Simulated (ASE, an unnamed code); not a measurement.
**1/2<111> screw dislocation dipole in Li (150 atoms): cost and accuracy of settings**

One fixed geometry of 1/2<111> screw dislocation dipole in Li (150 atoms) is solved on a ladder of settings.

Main program and level: unnamed code; Kohn-Sham DFT, PBE, PAW (set soft_2), plane waves.

## 1. Starting point

The cell holds 150 atoms: 150 Li. Its edges and angles: a = 42.989 Å, b = 24.866 Å, c = 3.040 Å, α = 93.5°, β = 90.0°, γ = 90.0°. It derives from Li (bcc). Bcc Li (a = 3.51 Å), x, y, z along [11-2], [-110], [111], 5 x 5 x 1 period; two opposite 1/2<111> screw dislocations along z, half a cell apart on one glide plane, laid by the isotropic elastic field summed over images, cell tilted by half the Burgers vector; not relaxed, displaced by a Gaussian of 0.02 Å.

Limits known from the start: The cell is under 6 Å thick along one periodic direction, so every atom has periodic images of itself close by, which move with it. The host structure and its lattice constant were typed by rule, without a check against the phase diagram.

## 2. Plane-wave single point

The first run fixes the reference, at a cutoff of 420 eV.

File input.yaml:

```yaml
crystal:
  lattice:
    - [42.98854, 0.0, 0.0]
    - [0.0, 24.81945, -1.51985]
    - [0.0, 0.0, 3.03975]
  atoms:
    - { symbol: Li, position: [0.90076, 0.09951, 0.19612] }
    - { symbol: Li, position: [0.96617, 0.1007, 0.51833] }
    - { symbol: Li, position: [0.80081, 0.99939, 0.1735] }
    - { symbol: Li, position: [0.86655, 0.00118, 0.50301] }
    - { symbol: Li, position: [0.93318, 0.99969, 0.86164] }
    - { symbol: Li, position: [0.89949, 0.29986, 0.21776] }
    - { symbol: Li, position: [0.96669, 0.30047, 0.54556] }
    - { symbol: Li, position: [0.80053, 0.20073, 0.23179] }
    - { symbol: Li, position: [0.86709, 0.19945, 0.54934] }
    - { symbol: Li, position: [0.9329, 0.19978, 0.88202] }
    - { symbol: Li, position: [0.69968, 0.09968, 0.19529] }
    - { symbol: Li, position: [0.76627, 0.09946, 0.53291] }
    - { symbol: Li, position: [0.83281, 0.10019, 0.87757] }
    - { symbol: Li, position: [0.60035, 0.99985, 0.11736] }
    - { symbol: Li, position: [0.66632, 0.00136, 0.47205] }
    - { symbol: Li, position: [0.73304, 0.00015, 0.83606] }
    - { symbol: Li, position: [0.90006, 0.5005, 0.2188] }
    - { symbol: Li, position: [0.9665, 0.49908, 0.54334] }
    - { symbol: Li, position: [0.7999, 0.40047, 0.27023] }
    - { symbol: Li, position: [0.8671, 0.40023, 0.57231] }
    - { symbol: Li, position: [0.93298, 0.40101, 0.89171] }
    - { symbol: Li, position: [0.69986, 0.30039, 0.3076] }
    - { symbol: Li, position: [0.76719, 0.30122, 0.61664] }
    - { symbol: Li, position: [0.83268, 0.29884, 0.90189] }
    - { symbol: Li, position: [0.60007, 0.20071, 0.27919] }
    - { symbol: Li, position: [0.66573, 0.19975, 0.60094] }
    - { symbol: Li, position: [0.73344, 0.20061, 0.90992] }
    - { symbol: Li, position: [0.49991, 0.10015, 0.20281] }
    - { symbol: Li, position: [0.56676, 0.1001, 0.529] }
    - { symbol: Li, position: [0.63351, 0.1001, 0.87415] }
    - { symbol: Li, position: [0.40056, 0.00015, 0.11168] }
    - { symbol: Li, position: [0.46637, 0.00034, 0.44574] }
    [... 112 atom lines left out ...]
    - { symbol: Li, position: [0.23372, 0.89992, 0.76159] }
    - { symbol: Li, position: [0.99998, 0.80038, 0.18488] }
    - { symbol: Li, position: [0.06704, 0.80144, 0.50138] }
    - { symbol: Li, position: [0.13255, 0.79907, 0.80512] }
    - { symbol: Li, position: [0.03318, 0.70031, 0.8433] }
    - { symbol: Li, position: [0.0338, 0.89969, 0.85108] }
kpoints:
  mp_grid: { grid: [1, 1, 7] }
hamiltonian:
  xc: pbe
scf:
  occupations: { method: cold, width: 0.15 }
output:
  forces: true
  stress: true
  populations: intrinsic
  dos:
    method: { smearing: { sigma: 0.08 } }
    de: 0.1
    projected: { site_lists: { Li: [Li] } }
  eigenvalues: true
  write_density: true
  write_potential: true
  volumetric_format: npy
  elf: true
```

Launch:

```
$ dft run input.yaml --threads 4 --pin off --max-ram 8192MiB --backend cpu --events-out ev --progress --plain --runs-dir out
```

Numbers of over 12 decimals in the logs are rounded to 6 here.

Log:

```text
Engine: dft, aarch64-unknown-linux-gnu
Pseudopotentials: kind: paw
Pseudopotential: Li, paw, valence charge 3, recommended cutoff 420 eV (normal), Li.paw
[... 5 lines on functional and potentials left out ...]
Crystal: 150 atoms, lattice volume = 3243.267 Å³
Basis set: ecut = 420 eV, 63045 PW (Γ), exchange–correlation on 576×360×48 points (8 copies of the dense FFT grid, shifted against one another)
Bands: 375, of which v1, the nominal top of the filled ones, is band 225 counted from 1 (224 counted from 0)
Symmetry: 1 space group operations
Space group: P1 (ITA 1), of the structure as read, at distance tolerance 1.5e-4 Å
k-points: 4 of 7 (time reversal used)
[... 3 lines on functional and potentials left out ...]
Initial density: superposition of atomic densities (neutral atoms: chi_scale 0, normalization atom), corrected by the library's trained network
Initial wavefunctions: pseudopotential atomic-orbital guess
Functional: x = pbe(κ = 0.804, μ = 0.219515), c = pbe(β = 0.066725)
SCF iter   1: F=—  HF=-30702.511767 eV  |F-HF|=—  |Δ(HF+E_count)|=         —  Δρ=2.93e-4  dr2=3.10e-2  ethr=1.77e-3  ⟨swp⟩=11.8  Hψ=9627  notcnv=0  defer=142
preconditioner: auto → Kerker (q_TF=auto, 1.963 Å⁻¹)  [metal: Δε(μ)=0.010 eV  Ē_g=3.839 eV  σ=0.150 eV  W_gap=0.05  n_scr=324 (ndim 8)  ℏωp=8.0 eV  f_vac=0.000  D(μ)=76.62/eV (n_scr^D=368)]
SCF iter   2: F=—  HF=-30702.499716 eV  |F-HF|=—  |Δ(HF+E_count)|=   1.21e-2  S|Δr|=    0.00e0  Δρ=1.97e-4  dr2=1.22e-2  ethr=6.89e-6  ⟨swp⟩=1.2  Hψ=1740  notcnv=0  defer=142
SCF iter   3: F=—  HF=-30702.499559 eV  |F-HF|=—  |Δ(HF+E_count)|=   1.57e-4  S|Δr|=    0.00e0  Δρ=5.44e-5  dr2=3.07e-4  ethr=2.70e-6  ⟨swp⟩=1.8  Hψ=1135  notcnv=0  defer=142
SCF iter   4: F=—  HF=-30702.499559 eV  |F-HF|=—  |Δ(HF+E_count)|=   5.01e-7  S|Δr|=    0.00e0  Δρ=2.43e-5  dr2=1.06e-4  ethr=6.82e-8  ⟨swp⟩=2.0  Hψ=1172  notcnv=0  defer=142
SCF iter   5: F=—  HF=-30702.499532 eV  |F-HF|=—  |Δ(HF+E_count)|=   2.75e-5  S|Δr|=    0.00e0  Δρ=5.32e-6  dr2=4.59e-6  ethr=2.35e-8  ⟨swp⟩=1.5  Hψ=1103  notcnv=0  defer=142
SCF iter   6: F=—  HF=-30702.500320 eV  |F-HF|=—  |Δ(HF+E_count)|=   7.88e-4  S|Δr|=    0.00e0  Δρ=1.61e-6  dr2=3.50e-7  ethr=1.02e-9  ⟨swp⟩=2.0  Hψ=2035  notcnv=0  defer=142
SCF iter   7: F=-30702.500320 eV  HF=-30702.500320 eV  |F-HF|=9.11e-9  |Δ(HF+E_count)|=   4.89e-8  S|Δr|=    0.00e0  Δρ=4.79e-7  dr2=2.36e-8  ethr=2.22e-11  ⟨swp⟩=18.0  Hψ=10239  notcnv=0
SCF 1 converged in 7 iterations: F = -30702.500320 eV  dr2 = 2.36e-8
  greatest PAW one-centre occupation: 1.000 electrons in one spin orbital (limit 2), on the Li atom at site 75 (counted from 0), in its partial waves of l = 0
SCF converged after 7 iterations
Stability not checked: this state was not tested for a lower state beside it, because cold or Methfessel-Paxton smearing, or corrected tetrahedra, fill the levels in a way that the test cannot read (fill_not_monotonic; see scf.lower_state_search)
Free energy (F): -30702.500320 eV
Harris-Foulkes:  -30702.500320 eV  (|F-HF|=9.11e-9)
Internal energy: -30702.467639 eV  (E = F + TS)
E sigma→0 (E₀):  -30702.489426 eV
Entropy (-TS):   -0.032681 eV (-0.218 meV/atom)
Fermi energy:    0.796426 eV
Step filling:    the computed levels leave a gap of 0.0107 eV = 0.1 smearing widths at the electron count; against every level under it full and every level over it empty, smearing changes F+E_penalty+E_count by -52.775 meV and its σ→0 estimate by -41.882 meV
--- Per-component energies (eV) ---
  E_band       = -13819.380543
  E_kinetic    = 3147.143041
  E_local      = -20126.863581  (includes V_loc(G=0)·N_el)
  E_nonlocal   = -4990.661838
  E_hartree    = 5985.010506
  E_xc         = -1494.818933
  E_vxc        = -1923.695141  (∫ρ·V_xc dr)
  E_paw        = -3150.471661  (= ΣΔE_a)
  E_vpaw       = -1895.327907  (= ΣTr[D̂ρ^β])
  E_aug_tail   = 0.001740  (compensation charges beyond the density's cutoff)
  E_ewald      = -10071.806912
  E_smearing   = -0.032681  (= −TS)
  E_closure    = 0.000000  (closes the sum)
  Σ components = -30702.500320   (vs F -30702.500320, Δ=0.00e0)
--- Forces (eV/Å), atoms counted from 1 ---
  atom   1  Li    -0.05084250     0.02151353    -0.00792485
  atom   2  Li     0.03900125    -0.03293480     0.02473379
  atom   3  Li    -0.06142290     0.03236441     0.00217576
  atom   4  Li     0.02470380    -0.03589160     0.01140078
  atom   5  Li     0.00903346     0.01072747    -0.01073144
  atom   6  Li     0.01684015     0.00698359     0.00121579
  atom   7  Li    -0.00204146     0.00552412     0.00412138
  atom   8  Li    -0.03848943    -0.01194438     0.00784224
  atom   9  Li    -0.01358000    -0.00126877    -0.00045997
  atom  10  Li     0.02854016     0.01889635    -0.00518530
  atom  11  Li     0.01283936     0.03993615     0.00559891
  atom  12  Li     0.01493963     0.02118245    -0.00387481
  atom  13  Li     0.02695202     0.00273509    -0.00833211
  atom  14  Li    -0.01421469     0.00744438    -0.00441208
[...]
atom 149  Li     0.00232031    -0.01167723     0.00233198
  atom 150  Li    -0.03168006     0.01318547    -0.00320146
  max |Σ_I F_I| component: 2.18e-6 eV/Å
--- Stress (GPa, compression-positive) ---
       -0.721507      -0.040935       0.003851
       -0.040935      -0.688359       0.183598
        0.003851       0.183598      -1.045031
  P = ⅓ Tr σ = -0.8183 GPa (-8.183 kbar)
--- Band table (eV) ---
  k-point 0: bands = ["-45.8634", "-45.8484", "-45.8401", "-45.8349", [... 359 levels ...], "5.2799", "5.2829", "5.2931", "5.2993", "5.3001", "5.3054", "6.1523", "6.1702", "6.3393", "6.3438", "6.3490", "6.3596"]
[...]
--- intrinsic populations: 150 sites ---
  site symbol       q [e]
     0     Li      2.9957
     1     Li      2.9986
     2     Li      2.9997
[...]
149     Li      3.0038
  spilling = 0.000000 (of n_electrons = 450.000000)
```

Run time: 6.6 min. Hardware: 4 threads of Arm Neoverse V2, shared host; peak memory 7 GiB; 26 min of CPU time.

The program notes that it cut back its work space to fit the memory limit.

Read from the output:

```
free energy                             : -30702.5003 eV
free energy per atom                    : -204.6833 eV/atom
SCF cycles                              : 7
pressure                                : -0.8183 GPa
r.m.s. force component                  : 0.02613 eV/Å
longest force                           : 0.1235 eV/Å
Fermi energy                            : 0.7964 eV
levels partly filled by over 2 per cent : 40
```

The r.m.s. force component of 0.026 eV/Å and the pressure of -0.82 GPa set the scale for the differences below.

## 3. Support functions medium

The cell is solved in localised support functions. The level medium gives here a grid of 180×108×12 points and a radius of 4.17 Å.

This step: Kohn-Sham DFT, PBE, PAW (set soft_2), localised support functions (medium) (unnamed code).

input.yaml, the sections that differ from step 2:

```yaml
scf:
  occupations: { method: cold, width: 0.15 }
  eigensolver: { kind: { support_functions: { accuracy: medium } } }
  max_iter: 150
output:
  forces: true
  stress: true
# crystal, kpoints, hamiltonian: as in step 2
```

Log:

```text
Warning: scf.eigensolver.kind.support_functions: disabling space-group detection — the functions' gradient is summed over unrotated k-points, so no spatial operation reduces the k-mesh or symmetrises the density; time reversal is kept, so that k and −k are solved as one point where they differ and the mesh holds both, and exact exchange and, on two spinor components, a DFT+U term hold to it where the run has them: [...]
settings of this run that can trade accuracy for cost: scf.eigensolver.kind.support_functions [...]
[...]
Crystal: 150 atoms, lattice volume = 3243.267 Å³
Basis set: ecut = 420 eV, 63045 PW (Γ), exchange–correlation on 576×360×48 points (8 copies of the dense FFT grid, shifted against one another)
Bands: 270, of which v1, the nominal top of the filled ones, is band 225 counted from 1 (224 counted from 0)
Symmetry: 1 space group operations
k-points: 4 of 7 (time reversal used)
[...]
Eigensolver: Support functions (medium, 180×108×12 points, laid for a spacing of at most 0.257060 Å, radius 4.165144 Å, 1 species' potentials softened for the grid, 1 wholly corrected for its errors in the mean over positions, 1 with the egg-box correction, energy correction by stochastic trace)
[...]
SCF iter   1: F=—  HF=-30693.084579 eV  |F-HF|=—  |Δ(HF+E_count)|=         —  Δρ=3.75e-3  dr2=8.49e-1  ethr=1.00e-1
[...]
SCF iter   8: F=—  HF=-30702.506122 eV  |F-HF|=—  |Δ(HF+E_count)|=   1.19e-3  S|Δr|=    0.00e0  Δρ=1.07e-6  dr2=2.18e-8  ethr=5.22e-11  κ⁻¹=9.3e-8(r=6)
SCF iter   9: F=-30702.507024 eV  HF=-30702.507024 eV  |F-HF|=1.84e-8  |Δ(HF+E_count)|=   9.02e-4  S|Δr|=    0.00e0  Δρ=6.71e-7  dr2=7.50e-9  ethr=4.85e-12
SCF 1 converged in 9 iterations: F = -30702.514760 eV  dr2 = 7.50e-9
[...]
SCF converged after 9 iterations
[...]
Free energy (F): -30702.514760 eV
[...]
Internal energy: -30702.482210 eV  (E = F + TS)
E sigma→0 (E₀):  -30702.503910 eV
Entropy (-TS):   -0.032550 eV (-0.217 meV/atom)
Fermi energy:    0.796086 eV
[...]
Σ components = -30702.514760   (vs F -30702.514760, Δ=0.00e0)
--- Forces (eV/Å), atoms counted from 1 ---
  atom   1  Li    -0.05150662     0.02132404    -0.01064478
  atom   2  Li     0.03948104    -0.03316935     0.02129795
  atom   3  Li    -0.06213006     0.03219653     0.00048114
  atom   4  Li     0.02480319    -0.03598295     0.01058877
[...]
atom 150  Li    -0.03208218     0.01293360    -0.00662455
  max |Σ_I F_I| component: 6.65e-2 eV/Å
--- Stress (GPa, compression-positive) ---
       -0.719737      -0.040944       0.003943
       -0.040944      -0.696259       0.183329
        0.003943       0.183329      -1.043401
  P = ⅓ Tr σ = -0.8198 GPa (-8.198 kbar)
--- Band table (eV) ---
[...]
guard bands above this table: 3 of the run's 270 bands (output.publish_guard_bands: true publishes all)
[...]
```

Elapsed: 2.1 min, on 4 threads; peak memory 3.3 GiB.

The program notes that the band table was not solved further than the SCF left it and it switched symmetry off.

Keys that differ from the reference: support_functions.accuracy = "medium" and scf.max_iter = 150.

Forces differ from the reference by 1.4 meV/Å r.m.s.; the energy by -0.096 meV/atom.

## 4. Cutoff 350 eV

The basis is cut, and this run measures the price in accuracy. It goes from 420 to 350 eV.

This step: Kohn-Sham DFT, PBE, PAW (set soft_2), plane waves (unnamed code).

input.yaml, the sections that differ from step 3:

```yaml
scf:
  occupations: { method: cold, width: 0.15 }
output:
  forces: true
  stress: true
  populations: intrinsic
  dos:
    method: { smearing: { sigma: 0.08 } }
    de: 0.1
    projected: { site_lists: { Li: [Li] } }
  eigenvalues: true
basis:
  ecutwfc: "350 eV"
# crystal, kpoints, hamiltonian: as in step 3
```

Log:

```text
Warning: basis.ecutwfc = 350 eV is below the records' recommended 420 eV, and the density's cutoff is lower with it unless basis.ecutrho_ratio is high enough to keep the records' density cutoff: compare with a run at a higher cutoff
[...]
Crystal: 150 atoms, lattice volume = 3243.267 Å³
Basis set: ecut = 350 eV, 48497 PW (Γ), exchange–correlation on 540×320×40 points (8 copies of the dense FFT grid, shifted against one another)
Bands: 375, of which v1, the nominal top of the filled ones, is band 225 counted from 1 (224 counted from 0)
Symmetry: 1 space group operations
[...]
k-points: 4 of 7 (time reversal used)
[...]
SCF iter   1: F=—  HF=-30702.487184 eV  |F-HF|=—  |Δ(HF+E_count)|=         —  Δρ=2.95e-4  dr2=3.13e-2  ethr=1.77e-3  ⟨swp⟩=11.8  Hψ=9677  notcnv=0  defer=133
[...]
SCF iter   6: F=—  HF=-30702.476150 eV  |F-HF|=—  |Δ(HF+E_count)|=   1.47e-3  S|Δr|=    0.00e0  Δρ=2.42e-6  dr2=7.06e-7  ethr=1.08e-9  ⟨swp⟩=2.0  Hψ=2035  notcnv=0  defer=131
SCF iter   7: F=-30702.476150 eV  HF=-30702.476150 eV  |F-HF|=3.33e-8  |Δ(HF+E_count)|=   1.80e-7  S|Δr|=    0.00e0  Δρ=8.91e-7  dr2=8.76e-8  ethr=2.22e-11  ⟨swp⟩=15.2  Hψ=8436  notcnv=0
SCF 1 converged in 7 iterations: F = -30702.476150 eV  dr2 = 8.76e-8
[...]
SCF converged after 7 iterations
[...]
Free energy (F): -30702.476150 eV
[...]
Internal energy: -30702.443471 eV  (E = F + TS)
E sigma→0 (E₀):  -30702.465257 eV
Entropy (-TS):   -0.032679 eV (-0.218 meV/atom)
Fermi energy:    0.796331 eV
[...]
Σ components = -30702.476150   (vs F -30702.476150, Δ=0.00e0)
--- Forces (eV/Å), atoms counted from 1 ---
  atom   1  Li    -0.05084560     0.02152068    -0.00792770
  atom   2  Li     0.03900549    -0.03295543     0.02474716
  atom   3  Li    -0.06143686     0.03237465     0.00217487
  atom   4  Li     0.02472271    -0.03589832     0.01141226
[...]
atom 150  Li    -0.03168942     0.01320485    -0.00320158
  max |Σ_I F_I| component: 7.58e-6 eV/Å
--- Stress (GPa, compression-positive) ---
       -0.721810      -0.040942       0.003842
       -0.040942      -0.688696       0.183594
        0.003842       0.183594      -1.045358
  P = ⅓ Tr σ = -0.8186 GPa (-8.186 kbar)
--- Band table (eV) ---
[...]
--- intrinsic populations: 150 sites ---
  site symbol       q [e]
     0     Li      2.9957
     1     Li      2.9986
     2     Li      2.9997
[...]
149     Li      3.0038
  spilling = 0.000000 (of n_electrons = 450.000000)
```

The job ended after 5.2 min (4 threads; peak memory 5.7 GiB).

The program notes that the cutoff lies under the one recommended for these potentials.

Forces differ from the reference by 0.01 meV/Å r.m.s.; the energy by +0.16 meV/atom.

## 5. Cutoff 250 eV

A lower cutoff means fewer plane waves; the question is what that does to the forces. It goes from 420 to 250 eV.

input.yaml: that of step 4 with these lines changed.

```diff
@@ -18,3 +18,3 @@
   dos:
-    method: { smearing: { sigma: 0.08 } }
+    method: { smearing: { sigma: 0.1 } }
     de: 0.1
@@ -23,2 +23,2 @@
 basis:
-  ecutwfc: "350 eV"
+  ecutwfc: "250 eV"
```

Log:

```text
[...]
Crystal: 150 atoms, lattice volume = 3243.267 Å³
Basis set: ecut = 250 eV, 28835 PW (Γ), exchange–correlation on 450×270×32 points (8 copies of the dense FFT grid, shifted against one another)
Bands: 375, of which v1, the nominal top of the filled ones, is band 225 counted from 1 (224 counted from 0)
Symmetry: 1 space group operations
[...]
k-points: 4 of 7 (time reversal used)
[...]
SCF iter   1: F=—  HF=-30697.172281 eV  |F-HF|=—  |Δ(HF+E_count)|=         —  Δρ=6.16e-4  dr2=3.39e-2  ethr=1.77e-3  ⟨swp⟩=10.8  Hψ=8710  notcnv=0  defer=140
[...]
SCF iter   7: F=-30697.150211 eV  HF=-30697.150211 eV  |F-HF|=1.14e-8  |Δ(HF+E_count)|=   5.25e-8  S|Δr|=    0.00e0  Δρ=7.91e-7  dr2=4.46e-8  ethr=2.22e-11  ⟨swp⟩=14.2  Hψ=8490  notcnv=0
SCF 1 converged in 7 iterations: F = -30697.150211 eV  dr2 = 4.46e-8
[...]
SCF converged after 7 iterations
[...]
Free energy (F): -30697.150211 eV
[...]
Internal energy: -30697.116746 eV  (E = F + TS)
E sigma→0 (E₀):  -30697.139056 eV
Entropy (-TS):   -0.033465 eV (-0.223 meV/atom)
Fermi energy:    0.797361 eV
[...]
--- Forces (eV/Å), atoms counted from 1 ---
  atom   1  Li    -0.04989716     0.02113010    -0.00763753
  atom   2  Li     0.03826935    -0.03193755     0.02385884
  atom   3  Li    -0.06036400     0.03198132     0.00235064
  atom   4  Li     0.02403184    -0.03491569     0.01090856
  atom   5  Li     0.00885339     0.01013602    -0.01053467
  atom   6  Li     0.01667148     0.00692546     0.00126818
  atom   7  Li    -0.00199988     0.00552262     0.00396831
  atom   8  Li    -0.03799448    -0.01234640     0.00718302
  atom   9  Li    -0.01342394    -0.00141980    -0.00047134
  atom  10  Li     0.02800538     0.01842652    -0.00512644
  atom  11  Li     0.01257233     0.03895531     0.00551397
  atom  12  Li     0.01471114     0.02092152    -0.00349047
  atom  13  Li     0.02628507     0.00240149    -0.00819473
  atom  14  Li    -0.01402763     0.00732433    -0.00423143
[...]
atom 149  Li     0.00222674    -0.01153300     0.00212031
  atom 150  Li    -0.03099805     0.01287211    -0.00313043
  max |Σ_I F_I| component: 5.69e-5 eV/Å
--- Stress (GPa, compression-positive) ---
       -0.731500      -0.041181       0.004096
       -0.041181      -0.690027       0.184378
        0.004096       0.184378      -1.042236
  P = ⅓ Tr σ = -0.8213 GPa (-8.213 kbar)
--- Band table (eV) ---
[...]
--- intrinsic populations: 150 sites ---
  site symbol       q [e]
     0     Li      2.9957
     1     Li      2.9986
     2     Li      2.9997
[...]
149     Li      3.0038
  spilling = 0.000000 (of n_electrons = 450.000000)
```

Elapsed: 3.3 min, on 4 threads; peak memory 5.5 GiB.

Forces differ from the reference by 0.58 meV/Å r.m.s.; the energy by +36 meV/atom. The setting is coarser than the default on purpose.

(Continued in part 2 of 2.)

[Logs are printed without paths, hosts, clocks, repeated set-up lines and the standing remarks that a program may print on its own settings, such as how far it seeks lower states.]

[Hosts, paths, dates, database ids (printed as entryN), source tags and the programs' standing remarks are cut or masked in the printed files.]
